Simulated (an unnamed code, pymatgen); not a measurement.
# From a powder pattern to the unit cell

Radiation: neutrons of λ = 1 Å. One phase. It contains Rh, Fe and C.

The pattern is calculated, not measured: kinematic powder neutron diffraction, constant wavelength, bound coherent scattering lengths of natural elements, Lorentz factor 1/(sin² θ cos θ), nuclear scattering alone (pymatgen; isotropic B of 0.66 Å² (Rh), 0.65 Å² (Fe) and 1.01 Å² (C)). Listed are lines of intensity 2 or more between 1° and 100°.

2θ in degrees (relative intensity): 15.058 (26), 21.358 (2.2), 26.236 (83), 30.385 (100), 34.075 (19), 43.507 (94), 46.294 (12), 51.518 (63), 53.989 (40), 56.386 (6.3), 63.219 (21), 65.402 (8.9), 69.661 (34), 71.746 (65), 73.806 (6.8), 79.871 (52), 81.863 (3.3), 85.822 (31), 89.761 (6.5), 95.672 (18), 97.653 (3.7)

Find the lattice, the cell and the symmetry.

Take 1/d² = (2 sin θ/λ)² for each line. The values are whole multiples N of one number, 0.068677 Å⁻², so the metric is cubic with N = h² + k² + l².

| 2θ (°) | 1/d² (Å⁻²) | N | hkl | a = d√N (Å) |
| --- | --- | --- | --- | --- |
| 15.058 | 0.06867 | 1 | 100 | 3.8160 |
| 21.358 | 0.13735 | 2 | 110 | 3.8159 |
| 26.236 | 0.20604 | 3 | 111 | 3.8158 |
| 30.385 | 0.27471 | 4 | 200 | 3.8159 |
| 34.075 | 0.34339 | 5 | 210 | 3.8158 |
| 43.507 | 0.54942 | 8 | 220 | 3.8159 |
| 46.294 | 0.61808 | 9 | 221, 300 | 3.8159 |
| 51.518 | 0.75546 | 11 | 311 | 3.8158 |
| 53.989 | 0.82412 | 12 | 222 | 3.8159 |
| 56.386 | 0.89281 | 13 | 320 | 3.8159 |
| 63.219 | 1.09884 | 16 | 400 | 3.8159 |
| 65.402 | 1.16750 | 17 | 410, 322 | 3.8159 |
| 69.661 | 1.30485 | 19 | 331 | 3.8159 |
| 71.746 | 1.37354 | 20 | 420 | 3.8159 |
| 73.806 | 1.44222 | 21 | 421 | 3.8159 |
| 79.871 | 1.64827 | 24 | 422 | 3.8159 |
| 81.863 | 1.71692 | 25 | 430, 500 | 3.8159 |
| 85.822 | 1.85429 | 27 | 511, 333 | 3.8159 |
| 89.761 | 1.99166 | 29 | 432, 520 | 3.8159 |
| 95.672 | 2.19767 | 32 | 440 | 3.8159 |
| 97.653 | 2.26635 | 33 | 522, 441 | 3.8159 |

Cell: a = 3.8159 Å; volume 55.6 Å³.

In the true structure no condition holds for general hkl: the lattice is primitive. The space group sets no further condition on zones or rows. Absences alone leave P23, Pm-3, P432, P-43m and Pm-3m; intensities must choose among them.

The lines alone don't give the cell's content. In the model, 1 formula unit of Fe3RhC fills the cell, 11.1 Å³ a site, density 8.44 g/cm³.

The structure behind the pattern is Fe₃RhC in Pm-3m (no. 221):

```csv
site,atom,x,y,z
1a,Rh,0,0,0
3c,Fe,1/2,0,1/2
1b,C,1/2,1/2,1/2
```

A made-up structure: cell and coordinates come from a PBE relaxation of a made-up starting structure.

Measured cost of the runs behind these results (Fe3RhC), all on 4 threads of Arm Neoverse V2, shared host:

| program | run | level | atoms | k-mesh | cutoff | wall time |
| --- | --- | --- | --- | --- | --- | --- |
| pymatgen | neutron powder pattern | – | – | – | – | 1.2 s |
| unnamed code | cell relaxation | PBE, spin-polarised | 5 | 7×7×7 | 420 eV | 15 s |

[Logs are printed without paths, hosts, clocks, repeated set-up lines and the standing remarks that a program may print on its own settings, such as how far it seeks lower states.]

[A formula made up here can match a known compound.]
